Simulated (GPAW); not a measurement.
Computed results, one entry a study.

```
! title: InP (honeycomb monolayer): G0W0 with GPAW, start to end
! method: DFT, LDA, plane waves, PAW (and 1 further level or step)
! program: GPAW 26.7.0
! settings of one run: cutoff 550 eV, GPAW PAW setups 1.2.1 data release, 9×9×1 k-mesh
! notes: Values taken over the cell’s volume include its vacuum. The start is a generated structure, not a measured one. Limits: no spin-orbit coupling. Bands and cutoff are finite, so the gap is not at the basis limit. The miss can reach some tenths of an eV and take either sign; the mesh is an error of its own.
! LDA gap: 1.19 eV, indirect
! G0W0 gap on the mesh: 2.73 eV
! GW settings: 6×6×1 mesh, 127 bands, screening to 48 eV, full frequency, Hilbert transform
! known limits: not at the basis limit; no spin-orbit coupling
CELL_PARAMETERS angstrom
4.12993 0.00000 0.00000
-2.06497 3.57663 0.00000
0.00000 0.00000 11.40000
ATOMIC_POSITIONS crystal
In 0.33333 0.66667 0.47953
P 0.66667 0.33333 0.52051
```

Wall times in the study that this comes from, which may hold more runs than are used here (GPAW, LDA, InP, 2 atoms), on shared hosts:

| run | k-mesh | cutoff | bands | screening cutoff | frequencies | hardware | wall time |
| --- | --- | --- | --- | --- | --- | --- | --- |
| relaxation | 9×9×1 | 550 eV | – | – | – | 8 MPI ranks of AMD EPYC 7R43 (Zen 3) | 29 s |
| SCF | 9×9×1 | 450 eV | – | – | – | 8 MPI ranks of AMD EPYC 7R43 (Zen 3) | 6.9 s |
| bands | – | 450 eV | – | – | – | 8 MPI ranks of AMD EPYC 7R43 (Zen 3) | 9.5 s |
| states at fixed density | 6×6×1 | 450 eV | 283 | – | – | 7 MPI ranks of AMD EPYC 7R43 (Zen 3) | 37 s |
| G0W0 | 6×6×1 | 450 eV | 127 | 48 eV | full frequency | 8 MPI ranks of AMD EPYC 7R43 (Zen 3) | 32 s |

Each time is that of one step. Some steps read the files of earlier runs, which need not all be listed here.

[Paths, hosts, dates, memory and timing lines, banners, echoed tables and standing remarks are left out of the program output.]

[Logs are printed without paths, hosts, clocks, repeated set-up lines and the standing remarks that a program may print on its own settings, such as how far it seeks lower states.]

[Runs of the session that timed out or met a known fault of the program may be left out.]

[Hosts, paths, dates, database ids (printed as entryN), source tags and the programs' standing remarks are cut or masked in the printed files.]
